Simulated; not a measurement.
# CrW2 in the C11b ordering: electron–phonon coupling and resistivity, part 2 of 5

Wanted: the electron–phonon coupling λ, α²F(ω) and the phonon-limited resistivity of CrW2 in the C11b ordering, on meshes from cheap to dear.

DFT LDA, scalar-relativistic, plane waves, PAW.

So far. Step 3 (Relaxing cell and atoms): The largest force is now 0.0012 eV/Å and the largest stress component 0.030 GPa. Step 4 (Tight relaxation): The largest force is now 5.2e-4 eV/Å and the largest stress component 0.0054 GPa, small enough for phonons. The relaxed cell has a = 3.037, c = 9.087 Å (conventional setting).

The structure was built from a prototype and need not be the compound's stable phase.

### 5. Phonons: q 2×2×2, k 6×6×6

Before any scattering is computed, the phonons show whether the structure is a minimum.

Contents of input.yaml:

```yaml
crystal:
  lattice:
    - [3.0367536435, 0.0, 0.0]
    - [0.0, 3.0367536435, 0.0]
    - [1.5183768218, 1.5183768218, 4.543493521]
  atoms:
    - { symbol: Cr, position: [0.0, 0.0, 0.0] }
    - { symbol: W, position: [0.661720623, 0.661720623, 0.6765587539] }
    - { symbol: W, position: [0.338279377, 0.338279377, 0.3234412461] }
kpoints:
  mp_grid: { grid: [6, 6, 6] }
hamiltonian:
  xc: lda
scf:
  occupations: { method: methfessel_paxton, width: 0.2 }
output:
  eigenvalues: true
phonons:
  method: dfpt
  qmesh: [2, 2, 2]
  temperatures: { t_max: 1000, t_step: 50 }
  qpath:
    path:
      - [[0.0, 0.0, 0.0], [0.5, 0.5, 0.5], [0.5, 0.5, 0.75], [0.5, 0.0, 0.5], [0.0, 0.0, 0.0], [0.0, 0.0, 0.5], [0.4441595, 0.0, 0.72207975]]
      - [[0.5558405, 0.0, 0.27792025], [0.0, 0.0, 0.0]]
      - [[0.5, 0.5, 0.5], [0.5558405, 0.4441595, 0.5]]
      - [[0.4441595, 0.4441595, 0.9441595], [0.0, 0.0, 0.5]]
    npoints: 10
```

Command:

```sh
> dft run input.yaml --threads 4 --pin off --max-ram 8192MiB --backend cpu --events-out ev --progress --plain --runs-dir out
```

Numbers of over 12 decimals in the logs are rounded to 6 here.

Log:

```text
Warning: phonons: the dynamical matrix that this run interpolates holds no multipole term above the dipole-dipole one, and a site of this crystal is no centre of inversion, so its interpolated transverse optical and acoustic branches and sound speeds can stay off near Gamma, and the density of states and the thermodynamics with them. What a run solves at a wave vector of phonons.qpoints, Gamma apart, where the deck admits one, is free of this, and under fd what a larger phonons.supercell samples
[...]
Crystal: 3 atoms, lattice volume = 41.900 Å³
Basis set: ecut = 420 eV, 779 PW (Γ), exchange–correlation on 72×72×72 points (8 copies of the dense FFT grid, shifted against one another)
Bands: 26, of which v1, the nominal top of the filled ones, is band 21 counted from 1 (20 counted from 0)
Symmetry: 16 space group operations
k-points: 30 of 216
[...]
SCF iter   1: F=—  HF=-23582.559100 eV  |F-HF|=—  |Δ(HF+E_count)|=         —  Δρ=8.18e-3  dr2=1.25e-2  ethr=1.77e-3  ⟨swp⟩=4.8  Hψ=3097  notcnv=0
[...]
SCF iter   9: F=-23582.555978 eV  HF=-23582.555978 eV  |F-HF|=7.28e-12  |Δ(HF+E_count)|=  1.82e-11  S|Δr|=    0.00e0  Δρ=8.78e-8  dr2=4.09e-12  ethr=1.00e-12  ⟨swp⟩=5.1  Hψ=3404  notcnv=0
SCF 1 converged in 9 iterations: F = -23582.555978 eV  dr2 = 4.09e-12
[...]
SCF iter   1: F=—  HF=-23582.555969 eV  |F-HF|=—  |Δ(HF+E_count)|=         —  Δρ=8.28e-7  dr2=2.63e-10  ethr=4.69e-8  ⟨swp⟩=3.7  Hψ=5036  notcnv=0
eigensolver tolerance schedule: the retry pair's looser diagonalisation over-reported the residual by 74909.89 of it (diagonalisation noise at an unbounded share of the residual, at the tolerance the schedule requests for it); recorded, not acted on — ethr = c·dr2/N_el stays at c = 1.0e-1
[...]
SCF iter   2: F=—  HF=-23582.555978 eV  |F-HF|=—  |Δ(HF+E_count)|=   9.83e-6  S|Δr|=    0.00e0  Δρ=5.22e-7  dr2=1.24e-10  ethr=1.00e-12  ⟨swp⟩=3.8  Hψ=2045  notcnv=0
[...]
SCF iter   4: F=-23582.555978 eV  HF=-23582.555978 eV  |F-HF|=1.46e-11  |Δ(HF+E_count)|=  1.46e-11  S|Δr|=    0.00e0  Δρ=1.31e-7  dr2=8.16e-12  ethr=1.00e-12  ⟨swp⟩=1.0  Hψ=1680  notcnv=0
SCF 2 converged in 4 iterations: F = -23582.555978 eV  dr2 = 8.16e-12
phonons: the bands overlap, so this run is a metal and interpolates without the dipole-dipole term. If the crystal is really an insulator or semiconductor, its LO-TO splitting is missing
NSCF: frozen V_eff on 30 k-points
[...]
DFPT response loops at q = (0, 0, 0) (fractional): preconditioner auto → Kerker (q_TF=auto, 2.729 Å⁻¹) (partly filled bands, converged f_vac=0.000); β = 1.00, the filter's whole step (`scf.mixing.beta` (0.50) is not read by the response loops under this deck's `scf.mixing.preconditioner`; to damp them name `kerker` or `kerker_dos`, under which they read `scf.mixing.beta`, and type it under 1.00, their step now; both keys bind the ground state too); Broyden in place of MSR1
[...]
SCF converged after 9 iterations
Stability not checked: this state was not tested for a lower state beside it, because cold or Methfessel-Paxton smearing, or corrected tetrahedra, fill the levels in a way that the test cannot read (fill_not_monotonic; see scf.lower_state_search)
Free energy (F): -23582.555978 eV
[...]
Internal energy: -23582.552953 eV  (E = F + TS)
E sigma→0 (E₀):  -23582.555222 eV
Entropy (-TS):   -0.003025 eV (-1.008 meV/atom)
Fermi energy:    22.231743 eV
[...]
--- Band table (eV; the first three rows and the last of 30) ---
  k-point 0: bands = [... 17 lower, 21.0038, 21.0757, 21.0757, 22.7632, 22.7632, 23.4036, 23.4036, 23.7600, ... 1 higher]
  k-point 1: bands = [... 17 lower, 21.0463, 21.0463, 21.1114, 22.0222, 22.0222, 23.5167, 23.7602, 23.8335, ... 1 higher]
  k-point 2: bands = [... 17 lower, 20.9914, 20.9914, 21.3960, 21.4072, 21.4072, 22.6567, 23.1517, 23.7754, ... 1 higher]
  k-point 29: bands = [... 17 lower, 19.7045, 19.8683, 21.5642, 22.6474, 23.0384, 23.0927, 24.3452, 25.9798, ... 1 higher]
--- Phonons (Γ-DFPT): 4 representative perturbations + reference (Σ response iterations 12) ---
  ASR residual: 2.570e-5 → 0.000e0 eV/Å²; symmetrization residual: 1.940e-6 eV/Å²
  ASR residual per site (eV/Å²): 2.57e-5 2.39e-5 2.39e-5
  Γ frequencies (cm⁻¹): 0.00 0.00 0.00 139.72 139.72 185.17 185.17 213.67 299.58
--- Phonons (arbitrary-q DFPT): 4 irreducible q on the 2×2×2 mesh ---
  q = [0.0000, 0.0000, 0.0000] (star 1, of the zone-centre solve; hermiticity 2.02e-7, symmetrization 7.99e-11): -0.00 0.00 0.00 139.72 139.72 185.17 185.17 213.67 299.58
  q = [0.0000, 0.0000, -0.5000] (star 1, 4 solved perturbations in 152 linear systems a pass and spin channel, the states on 46 of 216 k-point pairs; hermiticity 6.26e-7, symmetrization 9.68e-10): 80.75 80.75 113.89 113.89 143.85 169.35 205.19 205.19 255.77
  q = [0.0000, -0.5000, 0.0000] (star 4, 6 solved perturbations on 68 of 216 k-point pairs; hermiticity 6.94e-7, symmetrization 5.27e-11): 102.93 120.68 133.94 152.26 193.53 198.09 213.65 287.12 299.06
[...]
sum rule: each row above includes the acoustic sum rule's correction from the zone centre's row sums; it moved no ω² by more than (0.37 cm⁻¹)²
  mesh force constants: q→R imaginary residual 1.73e-17; ASR residual 2.570e-5 → 0.000e0 eV/Å²; symmetrization residual 1.421e-14 eV/Å²
  interpolated dispersion: 94 rows × 9 modes
  density of states and harmonic sums: on the 22×22×14 q-mesh, interpolated from the force constants of a 2×2×2 supercell (no non-analytic term)
  largest difference from the sums on the solved wave vectors: F 6.37e-2 eV, S 9.59e-5 and C_V 3.23e-5 eV/K
  zero-point energy: 0.103838 eV/cell   skipped modes (ω ≤ 0): 3   left out of the sums: 4.92e-5 of the cell's modes: C_V's classical limit lies that fraction below 3 k_B per atom; for a crystal, a wire or a layer, F and S can be off by more, and a phonons.interpolated_qmesh denser along its periods is the remedy for the sampling
```

The job ended after 25 s (4 threads of Intel Xeon Platinum 8375C at 2.90GHz (Ice Lake), shared host; peak memory 0.65 GiB).

Numbers from this step:

```
zero point energy                                                              : 0.1038 eV/cell
share of imaginary modes in the plain interpolation between solved wavevectors : 0
highest frequency, solved or plainly interpolated                              : 299.9 cm⁻¹
Debye temperature (second moment)                                              : 364 K
```

Solved on the 2×2×2 mesh alone; all other wavevectors are interpolated. The phonon branches at the labelled points (cm⁻¹):

| point | branch 1 | branch 2 | branch 3 | branch 4 | branch 5 | branch 6 | branch 7 | branch 8 | branch 9 |
| --- | --- | --- | --- | --- | --- | --- | --- | --- | --- |
| Γ | 0 | 0 | 0 | 140 | 140 | 185 | 185 | 214 | 300 |
| halfway | 95 | 130 | 154 | 156 | 181 | 193 | 236 | 245 | 298 |
| X | 140 | 160 | 165 | 177 | 207 | 212 | 267 | 280 | 288 |
| halfway | 142 | 161 | 164 | 175 | 208 | 211 | 269 | 279 | 288 |
| P | 145 | 162 | 162 | 172 | 209 | 209 | 274 | 274 | 288 |
| halfway | 129 | 147 | 151 | 163 | 202 | 203 | 241 | 281 | 293 |
| N | 103 | 121 | 134 | 152 | 194 | 198 | 214 | 287 | 299 |
| halfway | 82 | 90 | 128 | 139 | 174 | 187 | 189 | 249 | 297 |
| Γ | 0 | 0 | 0 | 140 | 140 | 185 | 185 | 214 | 300 |
| halfway | 52 | 52 | 97 | 129 | 129 | 189 | 196 | 196 | 283 |
| M | 81 | 81 | 114 | 114 | 144 | 169 | 205 | 205 | 256 |
| halfway | 85 | 117 | 122 | 139 | 155 | 187 | 205 | 244 | 269 |
| S | 100 | 119 | 132 | 153 | 193 | 197 | 217 | 290 | 290 |
| jump to S0 | 100 | 119 | 132 | 153 | 193 | 197 | 217 | 290 | 290 |
| halfway | 80 | 98 | 127 | 148 | 178 | 186 | 190 | 258 | 300 |
| Γ | 0 | 0 | 0 | 140 | 140 | 185 | 185 | 214 | 300 |
| jump to X | 140 | 160 | 165 | 177 | 207 | 212 | 267 | 280 | 288 |
| halfway | 140 | 160 | 164 | 178 | 207 | 212 | 267 | 280 | 288 |
| R | 139 | 158 | 163 | 178 | 206 | 210 | 266 | 279 | 288 |
| jump to G | 139 | 158 | 163 | 178 | 206 | 210 | 266 | 279 | 288 |
| halfway | 121 | 124 | 134 | 163 | 168 | 181 | 238 | 245 | 276 |
| M | 81 | 81 | 114 | 114 | 144 | 169 | 205 | 205 | 256 |

The phonon branches as a text plot (rows in cm⁻¹; labels by their first letter):

```
    294 |*****************************         **********
    281 |         *** ********        *      **  *     ******
    269 |       *******       **       *   **     *    ****  **
    256 |      ***     **               *** *            ***   **
    244 |     **                *                  *       **
    231 |   ***          *                 *        *        *
    219 |*** *            ***    ****     *   **     **       **
    206 |   *  ************  *       * *******  **     **      **
    194 | **  **          *********  **     * ********   **
    181 |******   **           ******      * *    *************
    169 |    * **********       *      **** *    * *   **  **  **
    156 |   * ****************** *            *** * *  ***   *
    144 |***** *   ***** **     * ***   ******       *******  ***
    131 |     *  **     * *********  ***  ** ****  **    ***** *
    119 |   *   *        *****         ********* **         *****
    106 |    * *           *****          **   ****          **
     94 |   * *                ***    *     ***   * *         **
     81 |  * *                  *       ****       *            *
     69 |   *                     *    *           ***
     56 |  *                     *   **             *
     44 | **                      *                  *
     31 | *                       ** *               **
     19 | *                        **                 *
      6 |*                          *
         Γ         X P      N       Γ   M     S|S    Γ|R|G      M
```

Lowest modes at the softest wavevector of the mesh. The modes at q = (0.000, 0.000, 0.500) (shares of kinetic energy by element, %):

| mode | frequency (cm⁻¹) | Cr % | W % |
| --- | --- | --- | --- |
| 1 | 80.7 | 0 | 100 |
| 2 | 80.7 | 0 | 100 |
| 3 | 113.9 | 21 | 79 |
| 4 | 113.9 | 21 | 79 |
| 5 | 143.9 | 1 | 99 |
| 6 | 169.3 | 0 | 100 |

Displacements in mode 2 (80.7 cm⁻¹), the largest set to 1, in the home cell (x, y, z of the real part, then of the imaginary part):
```
Cr1  0.00  0.00  0.00  0.00  0.00  0.00
W2   0.26 -1.00  0.00  0.27  0.07  0.00
W3   0.26 -1.00  0.00  0.27  0.07  0.00
```

Displacements in mode 6 (169.3 cm⁻¹), the largest set to 1, in the home cell:
```
Cr1 0.00 0.00 0.00
W2  0.00 0.00 1.00
W3  0.00 0.00 1.00
```

Among the solved wavevectors the lowest mode, translations apart, is 80.7 cm⁻¹, so these are real on this k mesh.

### 6. Electron–phonon run: q 2×2×2, k 6×6×6, scattering 8×8×8

A first run on coarse meshes.

input.yaml, as its differences from that of step 5:

```diff
@@ -28 +28,5 @@
     npoints: 10
+  electrical_resistivity:
+    mesh: [8, 8, 8]
+    temperatures: [20.0, 50.0, 77.0, 100.0, 150.0, 200.0, 300.0, 400.0, 600.0, 800.0]
+  electron_occupations: "off"
```

Log:

```text
[...]
Crystal: 3 atoms, lattice volume = 41.900 Å³
Basis set: ecut = 420 eV, 779 PW (Γ), exchange–correlation on 72×72×72 points (8 copies of the dense FFT grid, shifted against one another)
Bands: 26, of which v1, the nominal top of the filled ones, is band 21 counted from 1 (20 counted from 0)
Symmetry: 16 space group operations
k-points: 30 of 216
[...]
SCF iter   1: F=—  HF=-23582.559100 eV  |F-HF|=—  |Δ(HF+E_count)|=         —  Δρ=8.18e-3  dr2=1.25e-2  ethr=1.77e-3  ⟨swp⟩=4.8  Hψ=3097  notcnv=0
[...]
SCF iter   9: F=-23582.555978 eV  HF=-23582.555978 eV  |F-HF|=7.28e-12  |Δ(HF+E_count)|=  1.82e-11  S|Δr|=    0.00e0  Δρ=8.78e-8  dr2=4.09e-12  ethr=1.00e-12  ⟨swp⟩=5.1  Hψ=3404  notcnv=0
SCF 1 converged in 9 iterations: F = -23582.555978 eV  dr2 = 4.09e-12
[...]
SCF iter   4: F=-23582.555978 eV  HF=-23582.555978 eV  |F-HF|=1.46e-11  |Δ(HF+E_count)|=  1.46e-11  S|Δr|=    0.00e0  Δρ=1.31e-7  dr2=8.16e-12  ethr=1.00e-12  ⟨swp⟩=1.0  Hψ=1680  notcnv=0
SCF 2 converged in 4 iterations: F = -23582.555978 eV  dr2 = 8.16e-12
[...]
SCF iter   1: F=—  HF=-23582.559100 eV  |F-HF|=—  |Δ(HF+E_count)|=         —  Δρ=8.18e-3  dr2=1.25e-2  ethr=1.77e-3  ⟨swp⟩=4.8  Hψ=3097  notcnv=0
[...]
SCF iter   9: F=-23582.555978 eV  HF=-23582.555978 eV  |F-HF|=1.09e-11  |Δ(HF+E_count)|=  1.82e-11  S|Δr|=    0.00e0  Δρ=8.63e-8  dr2=3.93e-12  ethr=1.00e-12  ⟨swp⟩=1.9  Hψ=1781  notcnv=0
SCF 3 converged in 9 iterations: F = -23582.555978 eV  dr2 = 3.93e-12
[...]
SCF converged after 9 iterations
[...]
Free energy (F): -23582.555978 eV
[...]
Internal energy: -23582.552953 eV  (E = F + TS)
E sigma→0 (E₀):  -23582.555222 eV
Entropy (-TS):   -0.003025 eV (-1.008 meV/atom)
Fermi energy:    22.231743 eV
[...]
--- Band table (eV; the first three rows and the last of 30) ---
  k-point 0: bands = [... 17 lower, 21.0038, 21.0757, 21.0757, 22.7632, 22.7632, 23.4036, 23.4036, 23.7600, ... 1 higher]
  k-point 1: bands = [... 17 lower, 21.0463, 21.0463, 21.1114, 22.0222, 22.0222, 23.5167, 23.7602, 23.8335, ... 1 higher]
  k-point 2: bands = [... 17 lower, 20.9914, 20.9914, 21.3960, 21.4072, 21.4072, 22.6567, 23.1517, 23.7754, ... 1 higher]
  k-point 29: bands = [... 17 lower, 19.7045, 19.8683, 21.5642, 22.6474, 23.0384, 23.0927, 24.3452, 25.9798, ... 1 higher]
[...]
ASR residual: 2.942e-5 → 0.000e0 eV/Å²; symmetrization residual: 2.865e-7 eV/Å²
  ASR residual per site (eV/Å²): 2.32e-5 2.94e-5 2.94e-5
  Γ frequencies (cm⁻¹): 0.00 0.00 0.00 139.72 139.72 185.17 185.17 213.67 299.58
--- Phonons (arbitrary-q DFPT): 4 irreducible q on the 2×2×2 mesh ---
[...]
interpolated dispersion: 94 rows × 9 modes
[...]
--- Electrical resistivity: potentials and phonons of a 2×2×2 supercell ---
  scattering by harmonic phonons alone, with no dipole-dipole term; scattering by other electrons, impurities, surfaces and spin disorder is left out, and so is spin–orbit coupling
  the resistivity is that of a variational response, whose dependence on the energy is improved iteratively
  at the Fermi level of each mesh (of a tensor a third of its trace):
           mesh   spin    states/(eV spin)  plasma energy (eV)         λ      λ_tr    ħω_log (meV)
          8×8×8                     0.8864              6.8006    0.4388    0.4202          21.465
          4×4×4                    18.6444              4.9803    1.8186    7.7977          24.068
  resistivity on the deck's mesh, µΩ·cm:
     T (K)       trace/3  mesh converged            xx            yy            zz    lowest order   relaxation time
     20.00     2.9359e-3              no     2.9233e-3     2.9233e-3     2.9610e-3       6.0506e-3         3.5279e-3
     50.00     2.4914e-1              no     2.4943e-1     2.4943e-1     2.4856e-1       3.6299e-1         2.6644e-1
     77.00     9.7765e-1              no     9.8291e-1     9.8291e-1     9.6713e-1        1.2137e0          1.0371e0
    100.00      1.8420e0              no      1.8589e0      1.8589e0      1.8081e0        2.1301e0          1.9458e0
    150.00      3.9095e0              no      3.9629e0      3.9629e0      3.8025e0        4.2475e0          4.1090e0
    200.00      5.9171e0              no      6.0081e0      6.0081e0      5.7352e0        6.3215e0          6.2058e0
    300.00      9.6676e0              no      9.8272e0      9.8272e0      9.3483e0        1.0268e1          1.0123e1
    400.00      1.3196e1              no      1.3419e1      1.3419e1      1.2751e1        1.4055e1          1.3811e1
    600.00      1.9919e1              no      2.0250e1      2.0250e1      1.9256e1        2.1443e1          2.0835e1
    800.00      2.6340e1              no      2.6750e1      2.6750e1      2.5519e1        2.8737e1          2.7541e1
  mean free path at 20 K (of a tensor a third of its trace): 41077 nm by what each carries, 25643 by the Fermi surface alone
  Hall coefficient in a weak field at 20 K (a third of the trace): 1.651e-10 m³/C (how far it moves between the two finest meshes is not known); by each state's relaxation time: 1.827e-10 m³/C; by a constant relaxation time: 4.710e-11 m³/C
[...]
the resistivity times a path that all electrons share, by the Fermi surface of the deck's mesh alone (a third of the trace): 7.526e-16 Ω·m²
  not converged in the mesh (λ; λ_tr; the resistivity at 20 K by 35.02 %; the resistivity at 50 K by 117.01 %; the resistivity at 77 K by 135.73 %; the resistivity at 100 K by 148.24 %; the resistivity at 150 K by 165.76 %; the resistivity at 200 K by 166.20 %; the resistivity at 300 K by 163.54 %; the resistivity at 400 K by 157.27 %; the resistivity at 600 K by 149.09 %; the resistivity at 800 K by 143.57 %): betwe [...]
  vibrations of 8 cells: unjudged by the run; compare a larger repeat
  the changes of the potential over all sites missed a rigid shift's by 0.00 % (the site terms' by 0.00 %)
  between the force constants' wavevectors the phonons are obtained by Fourier interpolation alone: phonons.electron_occupations is off
```

Run time: 73 s. Hardware: 4 threads; peak memory 0.84 GiB; 4.3 min of CPU time.

This step gave:

| Quantity | Value |
| --- | --- |
| resistivity at 300 K | 9.668 μΩ cm, mean of the axes |
| coupling constant λ | 0.4388 |
| density of states at the Fermi level | 0.8864 states/eV a spin and cell |
| log mean phonon energy ħω_log | 21.46 meV |
| transport coupling constant λ_tr | 0.4158, 0.4158, 0.429 (xx, yy, zz) |
| Drude plasma energy | 6.737, 6.737, 6.927 eV (xx, yy, zz) |
| resistivity times mean free path | 7.774, 7.774, 7.031 × 10⁻¹⁶ Ω m² (xx, yy, zz) |
| second-moment phonon energy ħω₂ | 23.89 meV, from the broadened α²F curve |

Phonon-limited, linearised Boltzmann equation on a 8x8x8 mesh. The resistivity by temperature; values in μΩ cm:

| temperature (K) | along x | along z |
| --- | --- | --- |
| 20 | 0.00292 | 0.00296 |
| 50 | 0.249 | 0.249 |
| 77 | 0.983 | 0.967 |
| 100 | 1.86 | 1.81 |
| 150 | 3.96 | 3.80 |
| 200 | 6.01 | 5.74 |
| 300 | 9.83 | 9.35 |
| 400 | 13.4 | 12.8 |
| 600 | 20.2 | 19.3 |
| 800 | 26.8 | 25.5 |

By its own test the run is not converged in the mesh. λ = 0.439 and 9.67 μΩ cm at 300 K. The run's own test puts 164 % between its two finest meshes on the component of the resistivity at 300 K that moves most, so it is not converged. By the run's own test λ moves by 314 % between its two finest scattering meshes.

(Continued in part 3 of 5.)

[Logs are printed without paths, hosts, clocks, repeated set-up lines and the standing remarks that a program may print on its own settings, such as how far it seeks lower states.]

[Hosts, paths, dates, database ids (printed as entryN), source tags and the programs' standing remarks are cut or masked in the printed files.]
